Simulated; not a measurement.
# Simulated STM of 2H-VSeTe, 2 layers, 2H stacking, part 2 of 4

What would an STM show on 2H-VSeTe, 2 layers, 2H stacking at several biases?

Plane-wave DFT, PBE-D3(BJ), built-in PAW (the session's first sound run).

So far. Step 2 (Relaxing the slab): The lattice constant a goes from 3.465 to 3.419 Å.

### Step 3. Band densities for the images

This step: plane-wave DFT, PBE-D3(BJ), built-in PAW; Tersoff-Hamann images.

In the Tersoff-Hamann model the current follows the density of the states between the Fermi level and the bias, at the tip's place. That density is a faint tail, so the mesh is dense, empty bands are added and converged tightly, and narrow windows give the spectrum.

The cell differs from the one that the last finished run ended in (c 51.764 → 26.772 Å).

Contents of input.yaml:

```yaml
crystal:
  lattice:
    - [3.4187280528, 0.0, 0.0]
    - [-1.7093640264, 2.9607053423, 0.0]
    - [0.0, 0.0, 26.7715624632]
  atoms:
    - { symbol: Te, position: [0.3333333333, 0.6666666667, 0.3175010802], spin: -0.04 }
    - { symbol: V, position: [0.0, 0.0, 0.3862942269], spin: 0.72 }
    - { symbol: Se, position: [0.3333333333, 0.6666666667, 0.4418520701], spin: -0.02 }
    - { symbol: Te, position: [0.0, 0.0, 0.5576188412], spin: 0.05 }
    - { symbol: V, position: [0.3333333333, 0.6666666667, 0.6264475786], spin: -0.85 }
    - { symbol: Se, position: [0.0, 0.0, 0.6824989198], spin: 0.02 }
magnetization:
  spin_polarized: true
kpoints:
  mp_grid: { grid: [24, 24, 1] }
hamiltonian:
  xc: pbe
  dispersion: d3bj
scf:
  occupations: { method: fermi_dirac, width: 0.05 }
  convergence: { dr2_threshold: 1.0e-09 }
  n_extra_bands: 13
efield:
  axis: 3
  dipole_correction: true
  ramp_position: 0.97
  ramp_width: 0.06
output:
  band_densities:
    - { e_range: [-1.2, 0] }
    - { e_range: [-2.0, 0] }
    - { e_range: [-2.8, 0] }
    - { e_range: [0, 1.2] }
    - { e_range: [0, 2.0] }
    - { e_range: [0, 2.8] }
    - { e_range: [-3.0, -2.8] }
    - { e_range: [-2.8, -2.6] }
    - { e_range: [-2.6, -2.4] }
    - { e_range: [-2.4, -2.2] }
    - { e_range: [-2.2, -2.0] }
    - { e_range: [-2.0, -1.8] }
    - { e_range: [-1.8, -1.6] }
    - { e_range: [-1.6, -1.4] }
    - { e_range: [-1.4, -1.2] }
    - { e_range: [-1.2, -1.0] }
    - { e_range: [-1.0, -0.8] }
    - { e_range: [-0.8, -0.6] }
    - { e_range: [-0.6, -0.4] }
    - { e_range: [-0.4, -0.2] }
    - { e_range: [-0.2, 0.0] }
    - { e_range: [0.0, 0.2] }
    - { e_range: [0.2, 0.4] }
    - { e_range: [0.4, 0.6] }
    - { e_range: [0.6, 0.8] }
    - { e_range: [0.8, 1.0] }
    - { e_range: [1.0, 1.2] }
    - { e_range: [1.2, 1.4] }
    - { e_range: [1.4, 1.6] }
    - { e_range: [1.6, 1.8] }
    - { e_range: [1.8, 2.0] }
    - { e_range: [2.0, 2.2] }
    - { e_range: [2.2, 2.4] }
    - { e_range: [2.4, 2.6] }
    - { e_range: [2.6, 2.8] }
    - { e_range: [2.8, 3.0] }
  band_residual_tolerance: 0.0001
  dos: { projected: true, e_range: [-5, 4] }
  write_potential: true
  write_density: true
  volumetric_format: npy
```

On the command line:

```
dft run input.yaml --threads 4 --pin off --max-ram 6144MiB --backend cpu --events-out ev --progress --plain --runs-dir out
```

Numbers of over 12 decimals in the logs are rounded to 6 here.

The log of the run:

```text
[...]
Crystal: 6 atoms, lattice volume = 270.978 Å³
Basis set: ecut = 420 eV, 5261 PW (Γ)
Bands: 58, of which v1, the nominal top of the filled ones, is band 45 counted from 1 (44 counted from 0)
Symmetry: 6 space group operations
k-points: 61 of 576 (time reversal used)
[...]
Starting moments: Σ|m| = 1.7 μB on 6 of 6 sites
[...]
SCF iter   1: F=—  HF=-30727.209315 eV  |F-HF|=—  |Δ(HF+E_count)|=         —  Δρ=1.38e-2 (↑1.34e-2 ↓1.38e-2)  dr2=3.18e0  dr2_m=1.27e-1  M=-0.091 μB ∫|m|=1.137 μB  β_m=1.00  ethr=3.10e-3  p=0.000 e·Å  D=2.42e-8 V/Å  ΔV_dip=-0.00 eV  dr2_dipole=9.35e-3  V_vac-E_F(+/−)=5.91/5.91 eV  ⟨swp⟩=10.3  Hψ=31943  notcnv=0  defer=55
[...]
efield: sawtooth ramp at fractional position 0.9700 (set: `efield.ramp_position`, or a place that a band, a saddle search or an elastic batch's reference lends), width 0.0600; the density the first Hamiltonian is built on has a dipole p = 0.000 e·Å; the dipole correction subtracts the counter field D = 2.42e-8 V/Å, which shifts the + side's vacuum level by -0.00 eV against the − side's; the planar-averaged density in the ramp window peaks in size at 2.3e-6 e/Å³
[...]
SCF iter   2: F=—  HF=-30727.393452 eV  |F-HF|=—  |Δ(HF+E_count)|=   1.84e-1  Δρ=6.99e-3 (↑6.99e-3 ↓6.90e-3)  dr2=7.19e-1  dr2_m=1.84e-3  M=-0.103 μB ∫|m|=1.203 μB  β_m=0.39  ethr=3.10e-3  p=-0.019 e·Å  D=-1.27e-2 V/Å  ΔV_dip=0.34 eV  dr2_dipole=7.41e-4  V_vac-E_F(+/−)=5.45/5.11 eV  ⟨swp⟩=2.4  Hψ=10275  notcnv=0  defer=436
density mixer auto → msr1: a metal under ldos (density of states about μ 1.19 of a free-electron gas's, 60 screened modes)
SCF iter   3: F=—  HF=-30728.061527 eV  |F-HF|=—  |Δ(HF+E_count)|=   6.68e-1  Δρ=7.05e-3 (↑7.05e-3 ↓6.98e-3)  dr2=6.95e-2  dr2_m=9.88e-2  M=-0.123 μB ∫|m|=1.555 μB  β_m=0.70  ethr=7.98e-4  p=-0.017 e·Å  D=-1.16e-2 V/Å  ΔV_dip=0.31 eV  dr2_dipole=3.47e-4  V_vac-E_F(+/−)=5.10/4.79 eV  ⟨swp⟩=2.9  Hψ=10094  notcnv=0  defer=436
[...]
SCF iter  14: F=-30728.335370 eV  HF=-30728.335370 eV  |F-HF|=9.46e-11  |Δ(HF+E_count)|=   1.18e-9  Δρ=1.38e-7 (↑1.38e-7 ↓1.11e-7)  dr2=1.92e-10  dr2_m=1.68e-11  M=-0.162 μB ∫|m|=2.272 μB  ethr=1.00e-12  p=-0.030 e·Å  D=-1.98e-2 V/Å  ΔV_dip=0.53 eV  dr2_dipole=1.09e-11  V_vac-E_F(+/−)=5.28/4.75 eV  ⟨swp⟩=15.8  Hψ=33562  notcnv=0
SCF 1 converged in 14 iterations: F = -30728.335370 eV  dr2 = 1.92e-10
[...]
NSCF: frozen V_eff on 59 k-points
efield: sawtooth ramp at fractional position 0.9700 (kept from the solve that this one continues, or follows in the run), width 0.0600; the density the first Hamiltonian is built on has a dipole p = -0.030 e·Å; the dipole correction subtracts the counter field D = -1.98e-2 V/Å, which shifts the + side's vacuum level by +0.53 eV against the − side's; the planar-averaged density in the ramp window peaks in size at 2.1e-6 e/Å³
SCF converged after 14 iterations
Magnetization: -0.1623 μB (44.9189 up, 45.0811 down)
Absolute magnetization: 2.2717 μB (∫|ρ↑−ρ↓|, with the PAW one-centre terms)
[...]
Per-site moments (μB) at R_I (Å): [(-0.042222, 1.113579), (0.728026, 1.019482), (-0.020772, 1.019482), (0.049963, 1.113847), (-0.852762, 1.022771), (0.016431, 1.022771)]
Free energy (F): -30728.335370 eV
[...]
Internal energy: -30728.320296 eV  (E = F + TS)
E sigma→0 (E₀):  -30728.327833 eV
Entropy (-TS):   -0.015074 eV (-2.512 meV/atom)
Fermi energy:    2.893188 eV
Dipole field:    D = -0.019832 V/Å  (p = -0.029698 e·Å, saw-weighted, corrected)
Work function:   Φ+ = 5.2815 eV   Φ− = 4.7506 eV
Levels:          The Fermi level and band energies are counted from a zero that moves with the ramp; work functions are not
[...]
--- Band table (eV; the first three rows and the last of 122) ---
  k-point 0 ↑: bands = [... 41 lower, 2.2705, 2.8020, 2.8020, 3.1991, 3.8347, 5.2861, 5.2861, 5.6870, ... 9 higher]
  k-point 1 ↑: bands = [... 41 lower, 2.2498, 2.7522, 2.7792, 3.1904, 3.8186, 5.2197, 5.2776, 5.6105, ... 9 higher]
  k-point 2 ↑: bands = [... 41 lower, 2.1930, 2.6067, 2.7172, 3.1413, 3.7704, 5.0688, 5.2409, 5.4302, ... 9 higher]
  k-point 60 ↓: bands = [... 41 lower, -0.0088, 1.5422, 1.5651, 2.7223, 3.4282, 3.4400, 4.3329, 4.4209, ... 9 higher]
--- Band densities, each state counted as filled ---
  window                                       electrons  max residual (eV)  cut levels
  e_range: [-1.2, 0]                 2.914931 + 2.857639             3.5e-6           0
  e_range: [-2, 0]                   5.380208 + 5.506944             3.7e-6           0
  e_range: [-2.8, 0]                 7.314236 + 7.487847             3.7e-6           0
  e_range: [0, 1.2]                  2.421875 + 2.185764             3.5e-5           0
  e_range: [0, 2]                    4.531250 + 4.935764             3.5e-5           0
  e_range: [0, 2.8]                  7.368056 + 7.048611             3.5e-5           0
  e_range: [-3, -2.8]                0.350694 + 0.361111             2.0e-6           0
  e_range: [-2.8, -2.6]              0.447917 + 0.479167             3.5e-6           0
  e_range: [-2.6, -2.4]              0.480903 + 0.439236             2.1e-6           0
  e_range: [-2.4, -2.2]              0.494792 + 0.500000             3.7e-6           0
  e_range: [-2.2, -2]                0.510417 + 0.562500             3.6e-6           0
  e_range: [-2, -1.8]                0.571181 + 0.472222             3.6e-6           0
  e_range: [-1.8, -1.6]              0.333333 + 0.447917             3.6e-6           0
  e_range: [-1.6, -1.4]              0.873264 + 0.586806             3.7e-6           0
  e_range: [-1.4, -1.2]              0.687500 + 1.142361             3.6e-6           0
  e_range: [-1.2, -1]                0.753472 + 0.532986             3.5e-6           0
  e_range: [-1, -0.8]                0.552083 + 0.458333             3.1e-6           0
  e_range: [-0.8, -0.6]              0.399306 + 0.489583             3.4e-6           0
  e_range: [-0.6, -0.4]              0.682292 + 0.602431             3.0e-6           0
  e_range: [-0.4, -0.2]              0.427083 + 0.531250             3.2e-6           0
  e_range: [-0.2, 0]                 0.100694 + 0.243056             3.3e-6           0
  e_range: [0, 0.2]                  0.192708 + 0.218750             5.3e-6           0
  e_range: [0.2, 0.4]                0.314236 + 0.458333             7.6e-6           0
  e_range: [0.4, 0.6]                0.430556 + 0.163194             2.0e-5           0
  e_range: [0.6, 0.8]                0.284722 + 0.218750             2.7e-5           0
  e_range: [0.8, 1]                  0.793403 + 0.538194             1.5e-5           0
  e_range: [1, 1.2]                  0.406250 + 0.588542             3.5e-5           0
  e_range: [1.2, 1.4]                0.197917 + 0.250000             3.5e-5           0
  e_range: [1.4, 1.6]                0.361111 + 0.527778             3.5e-5           0
  e_range: [1.6, 1.8]                0.810764 + 0.987847             3.4e-5           0
  e_range: [1.8, 2]                  0.739583 + 0.984375             3.5e-5           0
  e_range: [2, 2.2]                  0.727431 + 0.388889             3.4e-5           0
  e_range: [2.2, 2.4]                0.878472 + 0.607639             3.4e-5           0
  e_range: [2.4, 2.6]                0.456597 + 0.612847             3.4e-5           0
  e_range: [2.6, 2.8]                0.774306 + 0.503472             3.3e-5           0
  e_range: [2.8, 3]                  0.560764 + 0.750000             2.5e-6           0
```

It took 1.9 min on 4 threads of Arm Neoverse V2, shared host; peak memory 2.1 GiB; 7.6 min of CPU time.

This step gave:

```
energy at zero smearing        : -30728.3278 eV
total moment                   : -0.1623 μB
site moments                   : -0.04222, 0.7280, -0.02077, 0.04996, -0.8528, 0.01643 μB
work function, upper face      : 5.281 eV
work function, lower face      : 4.751 eV
dipole along the normal        : -0.02970 e·Å
decay constant at -1.2 V       : 1.289 Å⁻¹
decay constant at -2 V         : 1.325 Å⁻¹
decay constant at -2.8 V       : 1.347 Å⁻¹
decay constant at +1.2 V       : 1.146 Å⁻¹
decay constant at +2 V         : 1.076 Å⁻¹
decay constant at +2.8 V       : 1.019 Å⁻¹
step between the vacuum levels : 0.5309 eV
```

Tip height over the top atom over a1 and a2. Constant current at the density 1.312e-04 e/Å^3, sample bias -1.2 V.

Ten even steps from '0' (2.70 Å) to '9' (3.20 Å):
```
999987765433334567789999
999887654322234567889999
998876543222234567889999
888765432111234567888999
877654321111234567788888
776543210001234567778887
665432100001234566777777
554321000001234556666666
443211000011234455666655
432211000112234455555554
332211111122333444444443
332222222223333344444333
333333333333333333333333
444444444443333333333333
455555555444333333333344
566666665554433323334455
677777766554433333344556
778887776654433333445667
888888776654433334456677
899988876654433344566788
999998876654333345667889
999998876554333455678899
999998776543333456778999
999988765443334456788999
```
Columns: a1 from 0 to 0.958; rows upwards: a2 from 0 to 0.958.

Tip height over the top atom over a1 and a2. Constant current at the density 7.595e-07 e/Å^3, sample bias -1.2 V.

Ten even steps from '0' (4.959 Å) to '9' (5.048 Å):
```
999876543322223345678999
998766543221223456678999
887765432111123456778899
876654321111123456678888
766543210000123456677887
655432100000123455667776
544321000000123445666666
433210000000123345555555
332110000001123344555544
322110000011223344444443
221110000111223333443333
222111111122223333333332
222222222222223333333322
333333333333333333333333
334444443333333222233333
445555544443333222333344
556666555443333223333445
666766665544333233344556
777777665544333333445566
888887765543333333455677
899888765543333334556788
999988765443323344567889
999987665433223345667899
999887654332223345678899
```
Columns: a1 from 0 to 0.958; rows upwards: a2 from 0 to 0.958.

Tip height over the top atom over a1 and a2. Constant current at the density 8.790e-07 e/Å^3, sample bias -2.8 V, tip polarisation 0.4 along the up spin.

Ten even steps from '0' (4.96 Å) to '9' (5.06 Å):
```
999876543221122345678999
998765432211122345678999
987765432111123456778999
876654321101123456678888
765543210000123455677887
654432100000123445667776
543321000000123345566665
432210000000122344555554
322110000001122334444443
221100000001122333343333
211110000111122233333322
211111111111222222222222
222222222222222222222222
222333332222222222222222
333444433332222211222223
444555444333222111222333
555665554433222112223344
666766655433222222233455
777777665443222222344566
888887765433222223345677
999988765433222233456788
999988765432222234567889
999987654332222334567899
999987654322222345678999
```
Columns: a1 from 0 to 0.958; rows upwards: a2 from 0 to 0.958.

Tip height over the top atom over a1 and a2. Constant current at the density 9.315e-07 e/Å^3, sample bias -2 V.

Values in Å, 12 rows by 16 columns, each cell a mean:
```
5.05 5.05 5.03 5.02 5.01 4.99 4.98 4.97 4.98 4.98 5.00 5.01 5.03 5.04 5.05 5.05
5.04 5.03 5.02 5.00 4.99 4.98 4.97 4.97 4.97 4.98 5.00 5.01 5.03 5.04 5.04 5.04
5.02 5.01 5.00 4.98 4.97 4.96 4.96 4.96 4.97 4.98 5.00 5.01 5.02 5.03 5.03 5.03
5.00 4.99 4.98 4.97 4.96 4.95 4.96 4.96 4.97 4.98 5.00 5.01 5.01 5.02 5.02 5.01
4.99 4.98 4.97 4.96 4.96 4.96 4.96 4.97 4.97 4.98 4.99 5.00 5.00 5.00 5.00 4.99
4.98 4.97 4.97 4.97 4.97 4.97 4.97 4.97 4.98 4.98 4.99 4.99 4.99 4.99 4.99 4.98
4.98 4.98 4.98 4.98 4.98 4.98 4.98 4.98 4.98 4.98 4.98 4.98 4.98 4.98 4.98 4.98
5.00 5.00 5.00 5.00 5.00 5.00 4.99 4.99 4.99 4.98 4.98 4.98 4.98 4.98 4.99 4.99
5.02 5.02 5.02 5.02 5.02 5.01 5.00 4.99 4.99 4.98 4.98 4.98 4.99 4.99 5.00 5.01
5.03 5.04 5.04 5.03 5.02 5.02 5.00 4.99 4.99 4.98 4.98 4.99 5.00 5.01 5.02 5.03
5.05 5.05 5.04 5.04 5.03 5.01 5.00 4.99 4.98 4.98 4.99 5.00 5.01 5.02 5.03 5.04
5.05 5.05 5.04 5.03 5.02 5.01 4.99 4.98 4.98 4.98 4.99 5.00 5.02 5.03 5.05 5.05
```
Columns: a1 from 0 to 0.958; rows upwards: a2 from 0 to 0.958.

Density over a1 and a2. Constant height 5 Å over the top atom, sample bias -1.2 V, tip polarisation 0.4 along the up spin.

Values in units of 1e-7 e/Å³, 12 rows by 16 columns, each cell a mean:
```
6.6 6.5 6.3 6.1 5.8 5.6 5.4 5.3 5.3 5.4 5.7 5.9 6.1 6.3 6.5 6.6
6.4 6.2 6.0 5.8 5.5 5.3 5.2 5.2 5.3 5.4 5.7 5.9 6.2 6.3 6.4 6.5
6.1 5.9 5.7 5.5 5.3 5.2 5.1 5.1 5.3 5.4 5.7 5.9 6.1 6.2 6.2 6.2
5.7 5.6 5.4 5.2 5.1 5.1 5.1 5.1 5.3 5.4 5.6 5.8 5.9 6.0 6.0 5.9
5.5 5.4 5.2 5.1 5.1 5.1 5.1 5.2 5.3 5.4 5.6 5.7 5.7 5.7 5.7 5.6
5.4 5.3 5.2 5.2 5.2 5.2 5.2 5.3 5.4 5.4 5.5 5.5 5.6 5.5 5.5 5.5
5.4 5.4 5.4 5.4 5.4 5.4 5.4 5.4 5.4 5.4 5.4 5.4 5.4 5.4 5.4 5.4
5.6 5.7 5.7 5.7 5.7 5.7 5.6 5.5 5.5 5.4 5.4 5.4 5.4 5.5 5.5 5.6
6.0 6.0 6.0 6.0 5.9 5.8 5.7 5.6 5.5 5.4 5.4 5.4 5.5 5.6 5.7 5.8
6.3 6.3 6.3 6.2 6.1 5.9 5.8 5.6 5.5 5.4 5.5 5.5 5.7 5.8 6.0 6.2
6.5 6.5 6.5 6.3 6.1 5.9 5.7 5.6 5.5 5.4 5.5 5.6 5.9 6.1 6.3 6.4
6.7 6.6 6.5 6.3 6.0 5.8 5.6 5.5 5.4 5.4 5.6 5.8 6.0 6.2 6.5 6.6
```
Columns: a1 from 0 to 0.958; rows upwards: a2 from 0 to 0.958.

Local density of states 4 A over the top atom against energy, zero at the Fermi level; values in e/(Å³ eV):

```csv
energy (eV),mean over the cell,over Se (atom 6),over V (atom 5)
-2.90,1.7e-6,2.6e-6,1.5e-6
-2.70,2.4e-6,3.2e-6,2.1e-6
-2.50,4.1e-6,4.8e-6,3.9e-6
-2.30,3.0e-6,3.7e-6,2.9e-6
-2.10,1.9e-6,2.4e-6,1.8e-6
-1.90,1.3e-6,1.6e-6,1.3e-6
-1.70,1.5e-6,2.0e-6,1.3e-6
-1.50,3.0e-6,4.6e-6,2.1e-6
-1.30,9.3e-6,1.5e-5,5.8e-6
-1.10,1.2e-5,1.9e-5,7.7e-6
-0.90,5.8e-6,8.2e-6,4.3e-6
-0.70,2.3e-6,3.3e-6,1.6e-6
-0.50,3.1e-6,4.9e-6,1.8e-6
-0.30,6.9e-6,9.1e-6,5.3e-6
-0.10,2.0e-5,2.2e-5,1.8e-5
0.10,3.2e-6,4.1e-6,2.3e-6
0.30,5.1e-6,6.4e-6,3.8e-6
0.50,4.5e-6,5.9e-6,3.3e-6
0.70,1.1e-5,1.3e-5,1.0e-5
0.90,1.7e-5,1.9e-5,1.6e-5
1.10,7.3e-6,8.4e-6,6.4e-6
1.30,4.2e-6,5.0e-6,3.9e-6
1.50,6.8e-6,7.4e-6,6.5e-6
1.70,3.2e-5,3.3e-5,3.0e-5
1.90,5.9e-5,5.9e-5,5.6e-5
2.10,3.9e-5,4.1e-5,3.7e-5
2.30,1.3e-4,1.3e-4,1.3e-4
2.50,6.0e-5,6.3e-5,5.6e-5
2.70,4.2e-5,5.0e-5,4.0e-5
2.90,2.3e-5,3.0e-5,2.2e-5
```

Table of spin polarisation of the vacuum states at 4 A by energy, zero at the Fermi level:

```csv
energy (eV),mean over the cell,over Se (atom 6),over V (atom 5)
-2.90,-0.0212,0.00186,-0.0364
-2.70,0.0393,0.0931,-0.0146
-2.50,0.0661,0.0619,0.0680
-2.30,0.0158,-0.0151,0.0364
-2.10,0.190,0.181,0.206
-1.90,0.191,0.197,0.219
-1.70,0.234,0.221,0.274
-1.50,-0.00163,-0.0814,0.117
-1.30,0.115,-0.0611,0.377
-1.10,0.120,0.266,-0.0785
-0.90,0.194,0.186,0.221
-0.70,-0.447,-0.456,-0.399
-0.50,-0.740,-0.777,-0.655
-0.30,-0.881,-0.885,-0.870
-0.10,-0.937,-0.936,-0.937
0.10,0.927,0.929,0.923
0.30,0.892,0.895,0.879
0.50,0.869,0.887,0.835
0.70,0.877,0.874,0.870
0.90,0.537,0.524,0.567
1.10,-0.957,-0.954,-0.958
1.30,-0.960,-0.961,-0.960
1.50,-0.622,-0.573,-0.665
1.70,-0.752,-0.711,-0.778
1.90,-0.925,-0.921,-0.940
2.10,-0.0775,-0.0864,-0.0917
2.30,0.809,0.799,0.814
2.50,0.590,0.542,0.608
2.70,0.250,0.154,0.243
2.90,-0.317,-0.387,-0.321
```

States from -1.2 to 0 eV. Table of planar mean of the window's density by height over the top atom:

```csv
height over the top atom (Å),planar mean of the window's density (e/Å³)
1.50,0.00625
1.75,0.00331
2.00,0.00174
2.25,9.1e-4
2.50,4.8e-4
2.75,2.5e-4
3.00,1.3e-4
3.25,6.9e-5
3.50,3.6e-5
3.75,1.9e-5
4.00,9.9e-6
4.25,5.2e-6
4.50,2.7e-6
4.75,1.4e-6
5.00,7.6e-7
5.25,4.0e-7
5.50,2.1e-7
5.75,1.1e-7
6.00,5.9e-8
6.25,3.2e-8
6.50,1.7e-8
6.75,8.9e-9
7.00,4.7e-9
```

Projected DOS per atom over height of the atomic layer and energy from the Fermi level. Layers: Te V Se Te V Se from below.

Values in states/eV, 22 rows by 6 columns, each cell a mean:
```
0.00 0.00 0.00 0.00 0.00 0.00
0.50 0.81 0.36 0.89 1.25 0.48
1.04 1.36 0.53 0.77 1.19 0.57
0.48 1.72 0.78 0.51 1.72 0.72
0.41 1.53 0.62 0.52 2.39 0.61
0.67 3.59 0.42 0.43 2.67 0.45
0.28 0.98 0.14 0.27 0.88 0.13
0.33 2.27 0.21 0.30 2.16 0.20
0.06 0.97 0.09 0.11 1.59 0.15
0.09 1.20 0.20 0.06 0.56 0.13
0.36 1.72 0.25 0.53 1.93 0.36
0.70 1.16 0.22 0.78 1.02 0.30
1.24 1.14 0.72 1.69 1.34 1.10
1.41 1.08 1.11 0.75 0.89 0.81
0.51 0.94 0.89 0.49 1.11 1.06
0.70 0.88 1.04 0.60 0.76 1.01
0.68 0.50 0.84 0.63 0.48 1.01
0.84 0.48 0.92 0.81 0.57 1.28
0.80 0.50 1.11 0.89 0.42 0.88
0.78 0.36 0.79 0.50 0.39 0.93
0.81 0.37 0.98 0.76 0.47 1.27
0.77 0.43 1.18 0.95 0.32 0.47
```
Columns: height of the atomic layer (Å) from 8.5 to 18.3 (not evenly spaced); rows upwards: energy from the Fermi level (eV) from -4.97 to 3.92.

Site moment by atom:

```csv
atom,site moment (μB)
Te1,-0.042
V2,0.728
Se3,-0.021
Te4,0.050
V5,-0.853
Se6,0.016
```

Spin density in the ca plane at fractional y = 0.667, with atoms of Te and Se and V within 0.2 Å of it.

Values in units of 1e-1 e/Å³, 5 rows by 16 columns, each cell a mean:
```
 0.0  0.0  0.0  0.0  0.0  0.0  0.0  0.0  0.3  0.3  0.0  0.0  0.0  0.1  0.0 -0.2
 0.0  0.0  0.0  0.0  0.0  0.0  0.0  0.0  0.2  0.2  0.0  0.0  0.0  0.1  0.0 -0.4
 0.0  0.0  0.0  0.0  0.0  0.0  0.0 -0.1  0.0  0.0  0.0  0.0  0.0  0.0 -0.5 -3.6
 0.0  0.0  0.0  0.0  0.0  0.0  0.0  0.0  0.0 -0.1  0.0  0.1  0.0  0.0 -1.0 -6.0
 0.0  0.0  0.0  0.0  0.0  0.0  0.0 -0.1  0.1  0.1 -0.1  0.0  0.0  0.0 -0.1 -1.0
```
Columns run along c (16.0 Å, from fractional 0.05 to 0.65 of the cell), rows up along a (3.4 Å). Atoms in or near the plane, at fractional coordinates: Te at (0.32, 0.33), Se at (0.44, 0.33), V at (0.63, 0.33).

Band density in the ca plane at fractional y = 0.667, with atoms of Te and Se and V within 0.2 Å of it.

Ten even steps from '0' (-0.1 Å⁻³) to '9' (1.4 Å⁻³), each cell a mean:
```
00000000000000000000000000000000000000000000
00000000000000000000000000000000000000000000
00000000000000000000000000000000000000000000
00000000000000000000000000000000000011100000
00000000000000000000000000000000000013421000
00000000000000000000000000100000000137941000
00000000000000000000000000000000000125731000
00000000000000000000000000000000000012210000
00000000000000000000000000000000000000000000
```
Columns run along c (16.0 Å, from fractional 0.12 to 0.71 of the cell), rows up along a (3.4 Å). Atoms in or near the plane, at fractional coordinates: Te at (0.32, 0.33), Se at (0.44, 0.33), V at (0.63, 0.33).

(Part 2 of 4 ends here.)

[Logs are printed without paths, hosts, clocks, repeated set-up lines and the standing remarks that a program may print on its own settings, such as how far it seeks lower states.]

[Hosts, paths, dates, database ids (printed as entryN), source tags and the programs' standing remarks are cut or masked in the printed files.]
